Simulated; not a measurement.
# 1T-VSe2 bilayer (AB) in a perpendicular field, part 2 of 4

Wanted: the out-of-plane response of the 1T-VSe2 bilayer (AB). A positive field points along +c.

Plane-wave DFT, PBE-D3(BJ), built-in PAW.

So far. Step 2 (Relaxation): The lattice constant a goes from 3.330 to 3.275 Å.

**3. Single point, field 0**

A sawtooth potential applies the field, turning back in the middle of the vacuum. With the dipole correction the typed value is the field outside the slab. The induced dipole is small, so the SCF threshold is tight.

The cell differs from the one that the last finished run ended in (c 51.184 → 27.375 Å).

Input file input.yaml:

```yaml
crystal:
  lattice:
    - [3.2752768122, 0.0, 0.0]
    - [-1.6376384061, 2.8364729238, 0.0]
    - [0.0, 0.0, 27.3748047951]
  atoms:
    - { symbol: Se, position: [0.6666666667, 0.3333333333, 0.3287694677], spin: -0.01 }
    - { symbol: V, position: [0.0, 0.0, 0.3871135875], spin: 0.18 }
    - { symbol: Se, position: [0.3333333333, 0.6666666667, 0.4448471551], spin: -0.01 }
    - { symbol: Se, position: [0.0, 0.0, 0.5551528449], spin: -0.01 }
    - { symbol: V, position: [0.3333333333, 0.6666666667, 0.6128864125], spin: 0.18 }
    - { symbol: Se, position: [0.6666666667, 0.3333333333, 0.6712305323], spin: -0.01 }
magnetization:
  spin_polarized: true
kpoints:
  mp_grid: { grid: [18, 18, 1] }
  band_path:
    path: [[0, 0, 0], [0.5, 0, 0], [0.33333333, 0.33333333, 0], [0, 0, 0]]
    npoints: 16
hamiltonian:
  xc: pbe
  dispersion: d3bj
scf:
  occupations: { method: fermi_dirac, width: 0.05 }
  convergence: { dr2_threshold: 1.0e-10 }
efield:
  axis: 3
  dipole_correction: true
  ramp_position: 0.97
  ramp_width: 0.06
  amplitude: 0
output:
  dos: { projected: true, e_range: [-6, 5] }
  bader: true
  write_potential: true
  write_density: true
  volumetric_format: npy
  elf: true
```

Run with:

```sh
$ dft run input.yaml --threads 4 --pin off --max-ram 12288MiB --backend cpu --events-out ev --progress --plain --runs-dir out
```

Numbers of over 12 decimals in the logs are rounded to 6 here.

The log of the run:

```text
[...]
Crystal: 6 atoms, lattice volume = 254.318 Å³
Basis set: ecut = 420 eV, 5035 PW (Γ)
Bands: 55, of which v1, the nominal top of the filled ones, is band 45 counted from 1 (44 counted from 0)
Symmetry: 6 space group operations
k-points: 37 of 324 (time reversal used)
[...]
Starting moments: Σ|m| = 0.4 μB on 6 of 6 sites
[...]
SCF iter   1: F=—  HF=-27705.825072 eV  |F-HF|=—  |Δ(HF+E_count)|=         —  Δρ=1.38e-2 (↑1.38e-2 ↓1.14e-2)  dr2=3.01e0  dr2_m=1.52e-2  M=0.127 μB ∫|m|=0.171 μB  β_m=0.50  ethr=3.10e-3  p=0.000 e·Å  D=2.94e-13 V/Å  ΔV_dip=-0.00 eV  dr2_dipole=2.15e-7  V_vac-E_F(+/−)=5.63/5.63 eV  ⟨swp⟩=9.1  Hψ=16642  notcnv=0  defer=4
[...]
efield: sawtooth ramp at fractional position 0.9700 (set: `efield.ramp_position`, or a place that a band, a saddle search or an elastic batch's reference lends), width 0.0600; the density the first Hamiltonian is built on has a dipole p = 0.000 e·Å; the dipole correction subtracts the counter field D = 2.94e-13 V/Å, which shifts the + side's vacuum level by -0.00 eV against the − side's; the planar-averaged density in the ramp window peaks in size at 3.9e-6 e/Å³
[...]
SCF iter   2: F=—  HF=-27706.334078 eV  |F-HF|=—  |Δ(HF+E_count)|=   5.09e-1  Δρ=8.17e-3 (↑8.17e-3 ↓6.72e-3)  dr2=7.13e-1  dr2_m=6.34e-3  M=0.101 μB ∫|m|=0.135 μB  β_m=0.43  ethr=3.10e-3  p=0.000 e·Å  D=9.25e-6 V/Å  ΔV_dip=-0.00 eV  dr2_dipole=8.19e-9  V_vac-E_F(+/−)=5.17/5.17 eV  ⟨swp⟩=2.0  Hψ=6036  notcnv=0  defer=74
density mixer auto → msr1: a metal under ldos (density of states about μ 1.13 of a free-electron gas's, 48 screened modes)
SCF iter   3: F=—  HF=-27707.408003 eV  |F-HF|=—  |Δ(HF+E_count)|=    1.07e0  Δρ=3.21e-3 (↑3.21e-3 ↓2.87e-3)  dr2=7.62e-2  dr2_m=2.98e-4  M=0.095 μB ∫|m|=0.120 μB  β_m=0.58  ethr=7.93e-4  p=-0.000 e·Å  D=-2.01e-6 V/Å  ΔV_dip=0.00 eV  dr2_dipole=1.23e-8  V_vac-E_F(+/−)=4.86/4.86 eV  ⟨swp⟩=2.0  Hψ=5729  notcnv=0  defer=74
[...]
SCF iter  32: F=-27707.588334 eV  HF=-27707.588334 eV  |F-HF|=4.73e-11  |Δ(HF+E_count)|=  2.91e-11  Δρ=1.19e-7 (↑1.04e-7 ↓1.19e-7)  dr2=6.37e-11  dr2_m=1.69e-11  M=0.000 μB ∫|m|=1.136 μB  ethr=1.00e-12  p=-0.000 e·Å  D=-4.77e-8 V/Å  ΔV_dip=0.00 eV  dr2_dipole=4.16e-12  V_vac-E_F(+/−)=4.97/4.97 eV  ⟨swp⟩=11.6  Hψ=13730  notcnv=0
SCF 1 converged in 32 iterations: F = -27707.588334 eV  dr2 = 6.37e-11
[...]
at 4 of the mixer's solves, the last at iteration 16, it left a direction of its history that read negative out of its fit and stepped the other way along it
[...]
NSCF: frozen V_eff on 49 k-points
efield: sawtooth ramp at fractional position 0.9700 (kept from the solve that this one continues, or follows in the run), width 0.0600; the density the first Hamiltonian is built on has a dipole p = -0.000 e·Å; the dipole correction subtracts the counter field D = -4.77e-8 V/Å, which shifts the + side's vacuum level by +0.00 eV against the − side's; the planar-averaged density in the ramp window peaks in size at 3.2e-6 e/Å³
SCF converged after 32 iterations
Magnetization: 0.0000 μB (45.0000 up, 45.0000 down)
Absolute magnetization: 1.1310 μB (∫|ρ↑−ρ↓|, with the PAW one-centre terms)
[...]
Per-site moments (μB) at R_I (Å): [(-0.024339, 1.021030), (0.408980, 1.016594), (-0.020331, 1.016594), (0.020330, 1.016594), (-0.408969, 1.016594), (0.024338, 1.021030)]
Free energy (F): -27707.588334 eV
[...]
Internal energy: -27707.560473 eV  (E = F + TS)
E sigma→0 (E₀):  -27707.574404 eV
Entropy (-TS):   -0.027861 eV (-4.643 meV/atom)
Fermi energy:    2.468575 eV
Dipole field:    D = 0.000002 V/Å  (p = 0.000003 e·Å, saw-weighted, corrected)
Work function:   Φ+ = 4.9696 eV   Φ− = 4.9697 eV
Levels:          The Fermi level and band energies are counted from a zero that moves with the ramp; work functions are not
[...]
--- Band table (eV; the first three rows and the last of 74) ---
  k-point 0 ↑: bands = [... 41 lower, 2.2125, 2.2452, 2.6581, 2.6581, 2.8910, 3.4676, 3.4676, 3.5729, ... 6 higher]
  k-point 1 ↑: bands = [... 41 lower, 2.1235, 2.2298, 2.4230, 2.5196, 2.7770, 3.4705, 3.5461, 3.5463, ... 6 higher]
  k-point 2 ↑: bands = [... 41 lower, 1.7273, 1.9165, 2.2121, 2.2414, 2.6701, 3.3404, 3.6426, 3.6503, ... 6 higher]
  k-point 36 ↓: bands = [... 41 lower, -0.2699, -0.2466, -0.1950, 3.0979, 3.1436, 3.1758, 3.5467, 3.5639, ... 6 higher]
--- Bader charges: 6 sites ---
  site symbol  charge [e]  shift [e]    m [muB]
     0     Se     -0.6249     0.0008    -0.0139
     1      V      1.2536     0.0016     0.4501
     2     Se     -0.6288     0.0008    -0.0088
     3     Se     -0.6288     0.0008     0.0088
     4      V      1.2536     0.0016    -0.4501
     5     Se     -0.6249     0.0008     0.0138
  estimated error of the sums over rays = 6.8e-4 e
```

Run time: 1.7 min. Hardware: 4 threads of Intel Xeon Platinum 8375C at 2.90GHz (Ice Lake), shared host; peak memory 1.4 GiB.

Numbers from this step:

```
energy at zero smearing   : -27707.5744 eV
site moments              : -0.02434, 0.4090, -0.02033, 0.02033, -0.4090, 0.02434 μB
work function, upper face : 4.970 eV
dipole along the normal   : 3.35e-6 e·Å
```

Running mean over a fixed 2.7 Å (it still follows the layers) of the planar mean; the ramp of the sawtooth is left out. Electron's electrostatic potential energy less the Fermi level against z:

| z (Å) | electron's electrostatic potential energy less the Fermi level (eV) |
| --- | --- |
| 3.5 | 4.97 |
| 4.0 | 4.97 |
| 4.5 | 4.97 |
| 5.0 | 4.97 |
| 5.5 | 4.96 |
| 6.0 | 4.92 |
| 6.5 | 4.75 |
| 7.0 | 3.97 |
| 7.5 | 2.33 |
| 8.0 | 0.472 |
| 8.5 | -1.43 |
| 9.0 | -3.59 |
| 9.5 | -5.75 |
| 10.0 | -6.65 |
| 10.5 | -6.80 |
| 11.0 | -6.76 |
| 11.5 | -6.33 |
| 12.0 | -4.57 |
| 12.5 | -2.37 |
| 13.0 | -0.820 |
| 13.5 | -0.316 |
| 14.0 | -0.365 |
| 14.5 | -1.12 |
| 15.0 | -2.88 |
| 15.5 | -5.12 |
| 16.0 | -6.54 |
| 16.5 | -6.78 |
| 17.0 | -6.78 |
| 17.5 | -6.55 |
| 18.0 | -5.29 |
| 18.5 | -3.01 |
| 19.0 | -0.952 |
| 19.5 | 0.945 |
| 20.0 | 2.78 |
| 20.5 | 4.27 |
| 21.0 | 4.82 |
| 21.5 | 4.94 |
| 22.0 | 4.96 |
| 22.5 | 4.97 |
| 23.0 | 4.97 |
| 23.5 | 4.97 |
| 24.0 | 4.97 |

The density of states has structure finer than the step of the table below, so its rows give means over 0.2 eV, whole bins alone (the curve runs from -6 to 1.99 eV). Peaks (eV: height): total -2.75: 11.3, -2.22: 10.9, -0.24: 9.74, 0.73: 13.4, 0.95: 11.3, 1.14: 28.4, 1.55: 14.1; up = down -2.75: 5.67, -2.22: 5.47, -0.24: 4.87, 0.73: 6.68, 0.95: 5.65, 1.14: 14.2, 1.55: 7.03.

Table of density of states by energy, zero at the Fermi level; means over each step; values in states/eV a cell:

| energy (eV) | total | up = down |
| --- | --- | --- |
| -5.8 | 1.99 | 0.995 |
| -5.6 | 2.16 | 1.08 |
| -5.4 | 2.41 | 1.21 |
| -5.2 | 3.45 | 1.73 |
| -5.0 | 6.23 | 3.11 |
| -4.8 | 7.24 | 3.62 |
| -4.6 | 4.09 | 2.05 |
| -4.4 | 3.60 | 1.80 |
| -4.2 | 2.12 | 1.06 |
| -4.0 | 3.30 | 1.65 |
| -3.8 | 4.08 | 2.04 |
| -3.6 | 5.22 | 2.61 |
| -3.4 | 4.54 | 2.27 |
| -3.2 | 5.99 | 2.99 |
| -3.0 | 4.11 | 2.06 |
| -2.8 | 6.10 | 3.05 |
| -2.6 | 8.11 | 4.06 |
| -2.4 | 8.05 | 4.03 |
| -2.2 | 8.46 | 4.23 |
| -2.0 | 6.42 | 3.21 |
| -1.8 | 4.17 | 2.08 |
| -1.6 | 2.93 | 1.46 |
| -1.4 | 3.35 | 1.67 |
| -1.2 | 3.56 | 1.78 |
| -1.0 | 2.81 | 1.40 |
| -0.8 | 2.08 | 1.04 |
| -0.6 | 2.50 | 1.25 |
| -0.4 | 3.57 | 1.78 |
| -0.2 | 4.75 | 2.38 |
| 0.0 | 3.34 | 1.67 |
| 0.2 | 4.32 | 2.16 |
| 0.4 | 2.30 | 1.15 |
| 0.6 | 3.94 | 1.97 |
| 0.8 | 7.25 | 3.62 |
| 1.0 | 9.51 | 4.75 |
| 1.2 | 11.5 | 5.74 |
| 1.4 | 4.51 | 2.25 |
| 1.6 | 5.07 | 2.54 |
| 1.8 | 1.29 | 0.645 |

Projected DOS per atom over height of the atomic layer and energy from the Fermi level. Layers: Se V Se Se V Se from below.

Values in states/eV, 22 rows by 6 columns, each cell a mean:
```
0.12 0.46 0.08 0.08 0.46 0.12
0.29 2.09 0.27 0.27 2.09 0.29
0.79 4.03 0.71 0.71 4.03 0.79
0.35 2.23 0.34 0.34 2.23 0.35
0.15 1.09 0.17 0.17 1.09 0.15
0.20 1.41 0.21 0.21 1.41 0.20
0.24 1.46 0.23 0.23 1.46 0.24
0.27 0.58 0.25 0.25 0.58 0.27
0.52 0.55 0.47 0.47 0.55 0.52
0.59 0.43 0.57 0.57 0.43 0.59
0.83 0.54 0.80 0.80 0.54 0.83
1.35 1.38 1.31 1.31 1.38 1.35
1.28 1.29 1.47 1.47 1.29 1.28
0.86 0.78 0.79 0.79 0.78 0.86
1.08 0.73 0.70 0.70 0.73 1.08
0.77 0.63 0.91 0.91 0.63 0.77
0.68 0.37 0.48 0.48 0.37 0.68
0.70 0.35 0.52 0.52 0.35 0.70
1.28 0.51 1.21 1.21 0.51 1.28
0.83 0.40 1.20 1.20 0.40 0.83
0.34 0.26 0.57 0.57 0.26 0.34
0.27 0.20 0.41 0.41 0.20 0.27
```
Columns: height of the atomic layer (Å) from 9 to 18.4 (not evenly spaced); rows upwards: energy from the Fermi level (eV) from -5.96 to 1.96.

Projected DOS per atom, spin up over height of the atomic layer and energy from the Fermi level. Layers: Se V Se Se V Se from below.

Values in states/eV, 22 rows by 6 columns, each cell a mean:
```
0.08 0.27 0.06 0.02 0.19 0.04
0.04 0.08 0.03 0.24 2.01 0.25
0.42 2.02 0.39 0.32 2.02 0.37
0.29 1.78 0.27 0.07 0.45 0.06
0.07 0.44 0.08 0.09 0.66 0.08
0.09 0.56 0.09 0.11 0.85 0.11
0.14 1.01 0.14 0.09 0.45 0.10
0.13 0.38 0.12 0.13 0.20 0.14
0.25 0.36 0.23 0.24 0.19 0.27
0.28 0.26 0.27 0.30 0.17 0.30
0.38 0.27 0.38 0.42 0.27 0.45
0.65 0.69 0.61 0.69 0.69 0.70
0.64 0.69 0.73 0.73 0.60 0.65
0.43 0.43 0.40 0.38 0.36 0.43
0.53 0.38 0.33 0.37 0.35 0.55
0.40 0.35 0.47 0.44 0.28 0.37
0.33 0.20 0.24 0.24 0.17 0.35
0.35 0.18 0.26 0.27 0.16 0.35
0.63 0.27 0.59 0.62 0.24 0.65
0.42 0.21 0.61 0.60 0.19 0.41
0.17 0.14 0.29 0.28 0.12 0.16
0.14 0.11 0.21 0.20 0.09 0.13
```
Columns: height of the atomic layer (Å) from 9 to 18.4 (not evenly spaced); rows upwards: energy from the Fermi level (eV) from -5.96 to 1.96.

Projected DOS per atom, spin down over height of the atomic layer and energy from the Fermi level. Layers: Se V Se Se V Se from below.

Values in states/eV, 22 rows by 6 columns, each cell a mean:
```
0.04 0.19 0.02 0.06 0.27 0.08
0.25 2.01 0.24 0.03 0.08 0.04
0.37 2.02 0.32 0.39 2.02 0.42
0.06 0.45 0.07 0.27 1.78 0.29
0.08 0.66 0.09 0.08 0.44 0.07
0.11 0.85 0.11 0.09 0.56 0.09
0.10 0.45 0.09 0.14 1.01 0.14
0.14 0.20 0.13 0.12 0.38 0.13
0.27 0.19 0.24 0.23 0.36 0.25
0.30 0.17 0.30 0.27 0.26 0.28
0.45 0.27 0.42 0.38 0.27 0.38
0.70 0.69 0.69 0.61 0.69 0.65
0.65 0.60 0.73 0.73 0.69 0.64
0.43 0.36 0.38 0.40 0.43 0.43
0.55 0.35 0.37 0.33 0.38 0.53
0.37 0.28 0.44 0.47 0.35 0.40
0.35 0.17 0.24 0.24 0.20 0.33
0.35 0.16 0.27 0.26 0.18 0.35
0.65 0.24 0.62 0.59 0.27 0.63
0.41 0.19 0.60 0.61 0.21 0.42
0.16 0.12 0.28 0.29 0.14 0.17
0.13 0.09 0.20 0.21 0.11 0.14
```
Columns: height of the atomic layer (Å) from 9 to 18.4 (not evenly spaced); rows upwards: energy from the Fermi level (eV) from -5.96 to 1.96.

Deep bands are left out, so band numbers here count from the lowest band kept and differ from the log's. The electronic bands at the labelled points (eV, zero at the Fermi level; # counts the bands kept):

| point | up #11 | up #12 | up #13 | up #14 | down #11 | down #12 | down #13 | down #14 |
| --- | --- | --- | --- | --- | --- | --- | --- | --- |
| Γ | -0.22 | 0.19 | 0.19 | 0.42 | -0.22 | 0.19 | 0.19 | 0.42 |
| halfway | -0.99 | -0.79 | -0.60 | -0.18 | -0.99 | -0.79 | -0.60 | -0.18 |
| M | -1.02 | -0.96 | -0.79 | -0.63 | -1.02 | -0.96 | -0.79 | -0.63 |
| halfway | -2.55 | -2.30 | 0.00 | 0.35 | -2.55 | -2.30 | 0.00 | 0.35 |
| K | -2.72 | -2.66 | 0.63 | 0.68 | -2.72 | -2.66 | 0.63 | 0.68 |
| halfway | -1.46 | -1.40 | -0.13 | 0.29 | -1.46 | -1.40 | -0.13 | 0.29 |
| Γ | -0.22 | 0.19 | 0.19 | 0.42 | -0.22 | 0.19 | 0.19 | 0.42 |

Site moment by atom:

| atom | site moment (μB) |
| --- | --- |
| Se1 | -0.024 |
| V2 | 0.409 |
| Se3 | -0.020 |
| Se4 | 0.020 |
| V5 | -0.409 |
| Se6 | 0.024 |

Spin density in the ca plane at fractional y = 0.000, with atoms of V and Se within 0.2 Å of it.

Ten even steps from '0' (-0.03 e/Å³) to '9' (0.49 e/Å³), each cell a mean:
```
00000000000000000000012474210000000000000000
00000000000000000000001121100000000000000000
00000000000000000000000000000000000000000000
00000000000000000000000000000000000000000000
00000000000000000000000000000000000000000000
00000000000000000000000000000000000000000000
00000000000000000000000111000000000000000000
00000000000000000000001343100000000000000000
00000000000000000000012696210000000000000000
```
Columns run along c (16.0 Å, from fractional 0.07 to 0.65 of the cell), rows up along a (3.3 Å). Atoms in or near the plane, at fractional coordinates: V at (0.39, 0.00), Se at (0.56, 0.00).

ELF in the ca plane at fractional y = 0.000, with atoms of V and Se within 0.2 Å of it. It is the smooth field of the valence electrons, not physical close to the nuclei.

Ten even steps from '0' (0.00) to '9' (0.86), each cell a mean:
```
00000000000000000012214888412100179953686311
00000000000000001234532464235421048988875212
00000000000000013567763111367763015788752114
00000000000000135788876323678886201244421114
00000000000000136888876434688886200123311114
00000000000000024677775212578775103566631114
00000000000000001356652232256642037888873113
00000000000000000113323787323210069976786312
00000000000000000001114888411100179841586311
```
Columns run along c (16.0 Å, from fractional 0.07 to 0.65 of the cell), rows up along a (3.3 Å). Atoms in or near the plane, at fractional coordinates: V at (0.39, 0.00), Se at (0.56, 0.00).

Electrostatic potential energy in the ca plane at fractional y = 0.000, with atoms of V and Se within 0.2 Å of it. With pseudopotentials it is smooth inside the atoms' cores, unlike the true potential.

Ten even steps from '0' (-23 eV) to '9' (7 eV), each cell a mean:
```
99999999999999999999861000168999985255237899
99999999999999999998874000478899997322257888
99999999999999999987777555777789998755677777
99999999999999999875568888865578999988876567
99999999999999999875468888864578999998875456
99999999999999999986677777776689999877776667
99999999999999999988876212678889998532467788
99999999999999999999872000278999996234247889
99999999999999999999860000068999984356327899
```
Columns run along c (16.0 Å, from fractional 0.07 to 0.65 of the cell; values clipped at the 3rd and 97th percentile), rows up along a (3.3 Å). Atoms in or near the plane, at fractional coordinates: V at (0.39, 0.00), Se at (0.56, 0.00).

The work function of the upper face is 4.97 eV.

**4. Atoms held, field 0.1 V/Å**

input.yaml: that of step 3 with these lines changed.

```diff
@@ -30,6 +30,4 @@
   ramp_width: 0.06
-  amplitude: 0
+  amplitude: 0.1
 output:
-  dos: { projected: true, e_range: [-6, 5] }
-  bader: true
   write_potential: true
@@ -37,2 +35 @@
   volumetric_format: npy
-  elf: true
```

The log of the run:

```text
[...]
Crystal: 6 atoms, lattice volume = 254.318 Å³
Basis set: ecut = 420 eV, 5035 PW (Γ)
Bands: 55, of which v1, the nominal top of the filled ones, is band 45 counted from 1 (44 counted from 0)
Symmetry: 6 space group operations
k-points: 37 of 324 (time reversal used)
[...]
Starting moments: Σ|m| = 0.4 μB on 6 of 6 sites
[...]
k-point 1 ↑: bands = [... 41 lower, 2.1227, 2.2292, 2.4249, 2.5216, 2.7792, 3.4671, 3.5449, 3.5491, ... 6 higher]
  k-point 2 ↑: bands = [... 41 lower, 1.7300, 1.9152, 2.2112, 2.2436, 2.6724, 3.3376, 3.6454, 3.6476, ... 6 higher]
  k-point 36 ↓: bands = [... 41 lower, -0.2807, -0.2466, -0.1957, 3.0987, 3.1455, 3.1757, 3.5424, 3.5609, ... 6 higher]
[key lines of the parts left out:]
SCF converged after 31 iterations
Magnetization: -0.0026 μB (44.9987 up, 45.0013 down)
Free energy (F): -27707.591327 eV
Fermi energy:    2.468181 eV
Dipole field:    D = 0.042585 V/Å  (p = 0.059851 e·Å, saw-weighted, corrected)
```

Run time: 84 s. Hardware: 4 threads; peak memory 1.4 GiB.

The dipole is 0.0599 e·Å.

**5. Atoms held, field -0.1 V/Å**

input.yaml: that of step 4 with these lines changed.

```diff
@@ -30,3 +30,3 @@
   ramp_width: 0.06
-  amplitude: 0.1
+  amplitude: -0.1
 output:
```

The log of the run:

```text
[...]
Crystal: 6 atoms, lattice volume = 254.318 Å³
Basis set: ecut = 420 eV, 5035 PW (Γ)
Bands: 55, of which v1, the nominal top of the filled ones, is band 45 counted from 1 (44 counted from 0)
Symmetry: 6 space group operations
k-points: 37 of 324 (time reversal used)
[...]
Starting moments: Σ|m| = 0.4 μB on 6 of 6 sites
[...]
k-point 1 ↑: bands = [... 41 lower, 2.1236, 2.2297, 2.4203, 2.5169, 2.7741, 3.4729, 3.5429, 3.5463, ... 6 higher]
  k-point 2 ↑: bands = [... 41 lower, 1.7239, 1.9171, 2.2124, 2.2383, 2.6671, 3.3423, 3.6391, 3.6522, ... 6 higher]
  k-point 36 ↓: bands = [... 41 lower, -0.2594, -0.2474, -0.1949, 3.0964, 3.1411, 3.1751, 3.5501, 3.5662, ... 6 higher]
[key lines of the parts left out:]
SCF converged after 30 iterations
Magnetization: 0.0026 μB (45.0013 up, 44.9987 down)
Free energy (F): -27707.591327 eV
Fermi energy:    2.468180 eV
Dipole field:    D = -0.042579 V/Å  (p = -0.059843 e·Å, saw-weighted, corrected)
```

Wall time 84 s (4 threads); peak memory 1.4 GiB.

The dipole is -0.0598 e·Å.

**6. Single point, field 0.5 V/Å**

input.yaml: that of step 5 with these lines changed.

```diff
@@ -30,3 +30,3 @@
   ramp_width: 0.06
-  amplitude: -0.1
+  amplitude: 0.5
 output:
```

The log of the run:

```text
[...]
Crystal: 6 atoms, lattice volume = 254.318 Å³
Basis set: ecut = 420 eV, 5035 PW (Γ)
Bands: 55, of which v1, the nominal top of the filled ones, is band 45 counted from 1 (44 counted from 0)
Symmetry: 6 space group operations
k-points: 37 of 324 (time reversal used)
[...]
Starting moments: Σ|m| = 0.4 μB on 6 of 6 sites
[...]
k-point 1 ↑: bands = [... 41 lower, 2.1125, 2.2194, 2.4246, 2.5211, 2.7797, 3.4444, 3.5300, 3.5533, ... 6 higher]
  k-point 2 ↑: bands = [... 41 lower, 1.7328, 1.9029, 2.2003, 2.2443, 2.6732, 3.3177, 3.6287, 3.6487, ... 6 higher]
  k-point 36 ↓: bands = [... 41 lower, -0.2890, -0.2542, -0.2066, 3.0943, 3.1456, 3.1683, 3.5169, 3.5402, ... 6 higher]
[key lines of the parts left out:]
SCF converged after 18 iterations
Magnetization: -0.0135 μB (44.9932 up, 45.0068 down)
Free energy (F): -27707.663173 eV
Fermi energy:    2.458466 eV
Dipole field:    D = 0.213081 V/Å  (p = 0.299475 e·Å, saw-weighted, corrected)
```

The job ended after 62 s (4 threads; peak memory 1.4 GiB; 4 min of CPU time).

The dipole is 0.299 e·Å.

**7. Atoms held, field -0.3 V/Å**

input.yaml: that of step 6 with these lines changed.

```diff
@@ -30,4 +30,6 @@
   ramp_width: 0.06
-  amplitude: 0.5
+  amplitude: -0.3
 output:
+  dos: { projected: true, e_range: [-6, 5] }
+  bader: true
   write_potential: true
@@ -35 +37,2 @@
   volumetric_format: npy
+  elf: true
```

The log of the run:

```text
[...]
Crystal: 6 atoms, lattice volume = 254.318 Å³
Basis set: ecut = 420 eV, 5035 PW (Γ)
Bands: 55, of which v1, the nominal top of the filled ones, is band 45 counted from 1 (44 counted from 0)
Symmetry: 6 space group operations
k-points: 37 of 324 (time reversal used)
[...]
Starting moments: Σ|m| = 0.4 μB on 6 of 6 sites
[...]
--- Bader charges: 6 sites ---
  site symbol  charge [e]  shift [e]    m [muB]
     0     Se     -0.6105     0.0008    -0.0140
     1      V      1.2543     0.0016     0.4547
     2     Se     -0.6286     0.0008    -0.0097
     3     Se     -0.6290     0.0008     0.0078
     4      V      1.2530     0.0016    -0.4444
     5     Se     -0.6392     0.0008     0.0136
  estimated error of the sums over rays = 6.8e-4 e
[key lines of the parts left out:]
SCF converged after 28 iterations
Magnetization: 0.0079 μB (45.0040 up, 44.9960 down)
Free energy (F): -27707.615269 eV
Fermi energy:    2.464981 eV
Dipole field:    D = -0.127785 V/Å  (p = -0.179596 e·Å, saw-weighted, corrected)
```

The job ended after 85 s (4 threads; peak memory 1.4 GiB; 5.5 min of CPU time).

The dipole is -0.180 e·Å.

(Part 2 of 4 ends here.)

[Logs are printed without paths, hosts, clocks, repeated set-up lines and the standing remarks that a program may print on its own settings, such as how far it seeks lower states.]

[Hosts, paths, dates, database ids (printed as entryN), source tags and the programs' standing remarks are cut or masked in the printed files.]

[Maps of the electrostatic potential energy from the program leave out the sawtooth potential of an applied field or a dipole correction, so their vacuum need not be flat; planar profiles and work functions include it.]
